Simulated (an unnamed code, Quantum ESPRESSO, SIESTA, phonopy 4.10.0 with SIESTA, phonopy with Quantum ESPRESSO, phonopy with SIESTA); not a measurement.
# BeAgI3 (Pm-3m): modes at Γ in several programs, part 2 of 2

Is this structure of BeAgI3 (Pm-3m) stable at the zone centre, and do the programs agree?

Quantum ESPRESSO 7.5; DFT LDA, scalar-relativistic, plane waves, PseudoDojo norm-conserving pseudopotentials (first level; the others are named where they enter).

So far. Step 5 (From forces to phonons, Quantum ESPRESSO LDA (own cell)): The lowest optical mode at Γ is imaginary, 179i cm⁻¹. Step 6 (Displaced cells, SIESTA LDA DZP): The largest force components lie between 0.017 and 0.077 eV/Å.

The structure was built from a prototype and need not be the compound's stable phase.

**7. From forces to phonons, SIESTA LDA DZP**

Level of this step: DFT LDA, numerical atomic orbitals (DZP), PseudoDojo norm-conserving pseudopotentials converted to PSML (phonopy 4.10.0 with SIESTA).

File phonons.py:

```python
import numpy as np
import phonopy

ph = phonopy.load('phonopy_disp.yaml', produce_fc=False, is_nac=False)
f = np.load('forces.npy')
ph.forces = f - f.mean(axis=1, keepdims=True)
ph.produce_force_constants()
ph.symmetrize_force_constants()
ph.run_qpoints([[0, 0, 0]])
print('THz', np.round(ph.qpoints.frequencies[0], 3))
ph.set_irreps([0, 0, 0], degeneracy_tolerance=0.05)
ph.show_irreps()
```

Started as:

```sh
> python phonons.py
```

What it wrote:

```text
THz [-4.997 -4.997 -4.997 -2.21  -2.21  -2.21  -1.9   -1.9   -1.9    0.
  0.     0.     3.884  3.884  3.884]

-------------------------------
  Irreducible representations
-------------------------------
q-point: [0. 0. 0.]
Point group: m-3m
Point group at q-point: m-3m

Original rotation matrices:

     1         2         3         4         5         6
 --------  --------  --------  --------  --------  --------
  1  0  0  -1  0  0   0 -1  0   0  1  0  -1  0  0   1  0  0
  0  1  0   0 -1  0   1  0  0  -1  0  0   0 -1  0   0  1  0
  0  0  1   0  0 -1   0  0  1   0  0 -1   0  0  1   0  0 -1

     7         8         9        10        11        12
 --------  --------  --------  --------  --------  --------
  0  1  0   0 -1  0   1  0  0  -1  0  0   0 -1  0   0  1  0
 -1  0  0   1  0  0   0 -1  0   0  1  0  -1  0  0   1  0  0
  0  0  1   0  0 -1   0  0 -1   0  0  1   0  0 -1   0  0  1

    13        14        15        16        17        18
 --------  --------  --------  --------  --------  --------
 -1  0  0   1  0  0   0  1  0   0 -1  0   0  0  1   0  0 -1
  0  1  0   0 -1  0   1  0  0  -1  0  0   1  0  0  -1  0  0
  0  0 -1   0  0  1   0  0 -1   0  0  1   0  1  0   0 -1  0

    19        20        21        22        23        24
 --------  --------  --------  --------  --------  --------
  0  0  1   0  0 -1   0  0  1   0  0 -1   0  0  1   0  0 -1
  0 -1  0   0  1  0  -1  0  0   1  0  0   0  1  0   0 -1  0
  1  0  0  -1  0  0   0 -1  0   0  1  0  -1  0  0   1  0  0

    25        26        27        28        29        30
 --------  --------  --------  --------  --------  --------
  0  0 -1   0  0  1   0  0 -1   0  0  1   0  0 -1   0  0  1
  1  0  0  -1  0  0   0 -1  0   0  1  0  -1  0  0   1  0  0
  0 -1  0   0  1  0  -1  0  0   1  0  0   0  1  0   0 -1  0

    31        32        33        34        35        36
 --------  --------  --------  --------  --------  --------
  0  0 -1   0  0  1   0  1  0   0 -1  0   1  0  0  -1  0  0
[...]
37        38        39        40        41        42
 --------  --------  --------  --------  --------  --------
[...]
43        44        45        46        47        48
 --------  --------  --------  --------  --------  --------
[...]
Transformation matrix:

 1.000  0.000  0.000
 0.000  1.000  0.000
 0.000  0.000  1.000

Rotation matrices after transformation matrix:

     E         i        C4        S4       C4^2       sgh
 --------  --------  --------  --------  --------  --------
[...]
C4        S4       C4^2       sgh       C2        sgd
 --------  --------  --------  --------  --------  --------
[...]
C4^2       sgh       C2        sgd       C3        S6
 --------  --------  --------  --------  --------  --------
[...]
C2        sgd       C3        S6        C4        S4
 --------  --------  --------  --------  --------  --------
[...]
C3        S6        C2        sgd       C3        S6
 --------  --------  --------  --------  --------  --------
[...]
C4        S4        C3        S6        C4        S4
 --------  --------  --------  --------  --------  --------
[...]
0  1  0   0 -1  0   0  0  1   0  0 -1   0  0  1   0  0 -1
  1  0  0  -1  0  0   1  0  0  -1  0  0   0 -1  0   0  1  0

    C3        S6        C2        sgd       C3        S6
 --------  --------  --------  --------  --------  --------
  0 -1  0   0  1  0  -1  0  0   1  0  0   0 -1  0   0  1  0
  0  0  1   0  0 -1   0  0  1   0  0 -1   0  0 -1   0  0  1
 -1  0  0   1  0  0   0  1  0   0 -1  0   1  0  0  -1  0  0

    C2        sgd       C3        S6        C4        S4
 --------  --------  --------  --------  --------  --------
 -1  0  0   1  0  0   0  1  0   0 -1  0   1  0  0  -1  0  0
  0  0 -1   0  0  1   0  0 -1   0  0  1   0  0 -1   0  0  1
  0 -1  0   0  1  0  -1  0  0   1  0  0   0  1  0   0 -1  0

Character table:

  1 (  -4.997): T1u
    ( 3,   0.0) ( 3, 180.0) ( 1,   0.0) ( 1, 180.0) ( 1, 180.0) ( 1,   0.0)
    ( 1,   0.0) ( 1, 180.0) ( 1, 180.0) ( 1,   0.0) ( 1, 180.0) ( 1,   0.0)
    ( 1, 180.0) ( 1,   0.0) ( 1, 180.0) ( 1,   0.0) ( 0,   0.0) ( 0,   0.0)
    ( 1, 180.0) ( 1,   0.0) ( 0,   0.0) ( 0,   0.0) ( 1,   0.0) ( 1, 180.0)
    ( 0,   0.0) ( 0,   0.0) ( 1, 180.0) ( 1,   0.0) ( 0,   0.0) ( 0,   0.0)
    ( 1,   0.0) ( 1, 180.0) ( 0,   0.0) ( 0,   0.0) ( 1,   0.0) ( 1, 180.0)
    ( 0,   0.0) ( 0,   0.0) ( 1, 180.0) ( 1,   0.0) ( 0,   0.0) ( 0,   0.0)
    ( 1, 180.0) ( 1,   0.0) ( 0,   0.0) ( 0,   0.0) ( 1,   0.0) ( 1, 180.0)

  4 (  -2.210): T2u
    ( 3,   0.0) ( 3, 180.0) ( 1, 180.0) ( 1,   0.0) ( 1, 180.0) ( 1,   0.0)
    ( 1, 180.0) ( 1,   0.0) ( 1, 180.0) ( 1,   0.0) ( 1,   0.0) ( 1, 180.0)
    ( 1, 180.0) ( 1,   0.0) ( 1,   0.0) ( 1, 180.0) ( 0,   0.0) ( 0,   0.0)
    ( 1,   0.0) ( 1, 180.0) ( 0,   0.0) ( 0,   0.0) ( 1, 180.0) ( 1,   0.0)
    ( 0,   0.0) ( 0,   0.0) ( 1,   0.0) ( 1, 180.0) ( 0,   0.0) ( 0,   0.0)
    ( 1, 180.0) ( 1,   0.0) ( 0,   0.0) ( 0,   0.0) ( 1, 180.0) ( 1,   0.0)
    ( 0,   0.0) ( 0,   0.0) ( 1,   0.0) ( 1, 180.0) ( 0,   0.0) ( 0,   0.0)
    ( 1,   0.0) ( 1, 180.0) ( 0,   0.0) ( 0,   0.0) ( 1, 180.0) ( 1,   0.0)

  7 (  -1.900): T1u
[...]
10 (  -0.000): T1u
[...]
13 (   3.884): T1u
    ( 3,   0.0) ( 3, 180.0) ( 1,   0.0) ( 1, 180.0) ( 1, 180.0) ( 1,   0.0)
    ( 1,   0.0) ( 1, 180.0) ( 1, 180.0) ( 1,   0.0) ( 1, 180.0) ( 1,   0.0)
    ( 1, 180.0) ( 1,   0.0) ( 1, 180.0) ( 1,   0.0) ( 0,   0.0) ( 0,   0.0)
    ( 1, 180.0) ( 1,   0.0) ( 0,   0.0) ( 0,   0.0) ( 1,   0.0) ( 1, 180.0)
    ( 0,   0.0) ( 0,   0.0) ( 1, 180.0) ( 1,   0.0) ( 0,   0.0) ( 0,   0.0)
    ( 1,   0.0) ( 1, 180.0) ( 0,   0.0) ( 0,   0.0) ( 1,   0.0) ( 1, 180.0)
    ( 0,   0.0) ( 0,   0.0) ( 1, 180.0) ( 1,   0.0) ( 0,   0.0) ( 0,   0.0)
    ( 1, 180.0) ( 1,   0.0) ( 0,   0.0) ( 0,   0.0) ( 1,   0.0) ( 1, 180.0)
```

Worked out from the results:

```yaml
highest_optical_zone_centre_mode_no_lo_to_term: 129.6 cm⁻¹
lowest_optical_zone_centre_mode: -166.7 cm⁻¹
```

No LO-TO term; unit eigenvectors of the mass-weighted matrix. Modes at Γ, with each element's share of the kinetic energy (negative means imaginary):

```csv
mode,frequency (cm⁻¹),symmetry,Ag %,Be %,I %
1,-166.7,T1u,0,95,5
2,-166.7,T1u,0,95,5
3,-166.7,T1u,0,95,5
4,-73.7,T2u,0,0,100
5,-73.7,T2u,0,0,100
6,-73.7,T2u,0,0,100
7,-63.4,T1u,78,2,21
8,-63.4,T1u,78,2,21
9,-63.4,T1u,78,2,21
10,0.0,T1u,22,2,77
11,0.0,T1u,22,2,77
12,0.0,T1u,22,2,77
13,129.6,T1u,0,1,98
14,129.6,T1u,0,1,98
15,129.6,T1u,0,1,98
```

Displacements in mode 1 (-166.7 cm⁻¹), the largest set to 1:
```
Ag1  0.00  0.01  0.01
Be2  0.00  0.59  1.00
I3   0.00 -0.02  0.00
I4   0.00  0.00 -0.04
I5   0.00 -0.02 -0.04
```

Displacements in mode 15 (129.6 cm⁻¹), the largest set to 1:
```
Ag1  0.00  0.00 -0.09
Be2  0.00 -0.02 -0.54
I3   0.00 -0.02  1.00
I4   0.00  0.04 -0.44
I5   0.00 -0.02 -0.44
```

The highest optical mode goes from 119 cm⁻¹ in the first level to 130 cm⁻¹ in the same cell.

**8. Side by side: Quantum ESPRESSO LDA PseudoDojo 78 (own cell) and SIESTA LDA DZP**

Both runs label their modes, so like is set beside like.

Worked out from the results:

```yaml
root_mean_square_difference: 8.18 cm⁻¹
largest_difference: 11.91 cm⁻¹
```

Optical modes, paired by symmetry label. Frequencies side by side, by row:

| q (reciprocal lattice) | mode | Quantum ESPRESSO LDA PseudoDojo 78 (own cell) (cm⁻¹) | SIESTA LDA DZP (cm⁻¹) |
| --- | --- | --- | --- |
| 0 0 0 | 1 | -178.6 | -166.7 |
| 0 0 0 | 2 | -178.6 | -166.7 |
| 0 0 0 | 3 | -178.6 | -166.7 |
| 0 0 0 | 4 | -75.35 | -73.72 |
| 0 0 0 | 5 | -75.35 | -73.72 |
| 0 0 0 | 6 | -75.35 | -73.72 |
| 0 0 0 | 7 | -64.7 | -63.38 |
| 0 0 0 | 8 | -64.7 | -63.38 |
| 0 0 0 | 9 | -64.7 | -63.38 |
| 0 0 0 | 13 | 118.5 | 129.6 |
| 0 0 0 | 14 | 118.5 | 129.6 |
| 0 0 0 | 15 | 118.5 | 129.6 |

The largest difference on the solved modes is 11.9 cm⁻¹, 6.7 % of the first level's largest frequency in size, on a mode that goes from 179i to 167i cm⁻¹.

**9. The ladder**

Results are set side by side.

Optical modes at the zone centre, no LO-TO term. Levels:

| level | volume (Å³/atom) | highest (cm⁻¹) | median (cm⁻¹) | lowest optical (cm⁻¹) | imaginary modes |
| --- | --- | --- | --- | --- | --- |
| Quantum ESPRESSO LDA PseudoDojo 78 (own cell) | 27.32 | 118.5 | -70 | -178.6 | 9 |
| SIESTA LDA DZP | 27.32 | 129.6 | -68.5 | -166.7 | 9 |

The highest mode spans 118.5 to 129.6 cm⁻¹ over the rows.

**10. Results**

```
space group after relaxation                                                   : Pm-3m
highest and lowest optical mode, Quantum ESPRESSO LDA PseudoDojo 78 (own cell) : 118 and -179 cm⁻¹
highest and lowest optical mode, SIESTA LDA DZP                                : 130 and -167 cm⁻¹
highest optical zone-centre mode (no LO-TO term) (first level)                 : 118.5 cm⁻¹
```

**Reading.** With Quantum ESPRESSO LDA the optical modes of BeAgI3 at the zone centre run from 179i to 119 cm⁻¹, so the structure is a saddle point at this level. In the first level's cell, SIESTA LDA DZP misses Quantum ESPRESSO LDA PseudoDojo 78 by 4.6 % of its largest frequency in size (root mean square). Imaginary modes count as negative numbers here; near zero a small change of the force constants moves a frequency far, so these shares overstate differences in soft modes and another measure could rank the levels otherwise. Every level has imaginary modes at the zone centre, so this structure is a saddle point. These are harmonic frequencies at zero temperature: anharmonic shifts and linewidths and thermal expansion are left out. Spin-orbit coupling is left out, which can matter for the heavy elements here. In a metal the frequencies hang on the k mesh and the smearing, most of all near Kohn anomalies. The unnamed code's run uses PAW files made for PBE under another functional. The structure is a hypothetical one, built on a prototype. The electrons are smeared by 0.1 eV in the forces, which acts like an electron temperature; in a metal or semimetal, modes can move by several per cent with it and with the k mesh.

Measured cost of this study's runs, whether or not they are used above (LDA, BeAgI3, 5 atoms), all on 4 threads of Arm Neoverse V1, shared host:

| program | run | k-mesh | cutoff | basis | supercell | wall time |
| --- | --- | --- | --- | --- | --- | --- |
| unnamed code | SCF | 4×4×4 | 420 eV | – | – | 1.2 s |

[Host names and launcher messages were left out of these logs when they were recorded.]

[Logs are printed without paths, hosts, clocks, repeated set-up lines and the standing remarks that a program may print on its own settings, such as how far it seeks lower states.]

[Hosts, paths, dates, database ids (printed as entryN), source tags and the programs' standing remarks are cut or masked in the printed files.]
